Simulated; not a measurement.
## Twisted Ti3C2O2 MXene bilayer, 38.21° (98 atoms): a reference run and its variants

The cell holds 98 atoms: 42 Ti, 28 C and 28 O. Cell: a = 8.043 Å, b = 8.043 Å, c = 30.520 Å, α = 90.0°, β = 90.0°, γ = 120.0°. It derives from Ti3C2O2 (Ti3C2O2 MXene). Ti3C2O2 MXene (a = 3.04 Å) under Ti3C2O2 MXene (a = 3.04 Å), bilayer, commensurate cell of 7 unit cells a layer, twist 38.21 deg; facing planes 2.72 Å apart; 14 Å of vacuum; layers as built, displaced by a Gaussian of 0.01 Å. Regions: layer 1, 49 atoms (21 Ti, 14 C and 14 O); layer 2, 49 atoms (21 Ti, 14 C and 14 O). Vacuum lies along c.

Geometry: as built.

Reference run: Kohn-Sham DFT, PBE+D4, PAW (set soft_2), plane waves, cutoff 420 eV, k-mesh 2×2×1, fermi-dirac smearing of 0.05 eV.

| Item | Value |
| --- | --- |
| r.m.s. force component | 0.25 eV/Å |
| SCF cycles | 10 |
| time | 96 s on 4 threads of Intel Xeon 6975P-C (Granite Rapids), shared host |

Q: Estimate how much each variant changes the results, and its time and memory.
- accuracy high
- functional RPBE+D4
- cutoff 200 eV
- isolated slab (cell lengthened by the program)
- Γ point alone

Each row is set against the plane-wave reference (Kohn-Sham DFT, PBE+D4, PAW (set soft_2), plane waves; r.m.s. force component 0.250 eV/Å). Energies are set beside the reference only for runs with its functional, potentials and electron count. Times are for 4 threads of Intel Xeon 6975P-C (Granite Rapids), shared host. The reference's time includes grids, which some other runs skip.

| run | Δ force, r.m.s. (meV/Å) | share of r.m.s. force (%) | Δ energy (meV/atom) | cycles | time | host memory (GiB) |
| --- | --- | --- | --- | --- | --- | --- |
| reference | - | - | - | 10 | 96 s | 5.6 |
| accuracy high | 0.002 | 9.0e-4 | 0 | 10 | 90 s | 5.7 |
| functional RPBE+D4 | 22.1 | 8.86 | - | 10 | 88 s | 5.6 |
| cutoff 200 eV | 457 | 183 | 4255 | 13 | 37 s | 5.5 |
| isolated slab (cell lengthened by the program) | 0.066 | 0.0266 | 0.211 | 10 | 3.5 min | 7.4 |
| Γ point alone | 162 | 64.8 | 30.9 | 11 | 18 s | 2.6 |

The change to functional RPBE+D4 moves the forces by 22 meV/Å r.m.s. (8.9 %). Among numerical settings the force difference runs from 0.002 meV/Å (accuracy high) to 457 meV/Å (cutoff 200 eV). The main run has no spin polarisation, so moments on Ti can't form in it, and no Hubbard term.

[Hosts, paths, dates, database ids (printed as entryN), source tags and the programs' standing remarks are cut or masked in the printed files.]
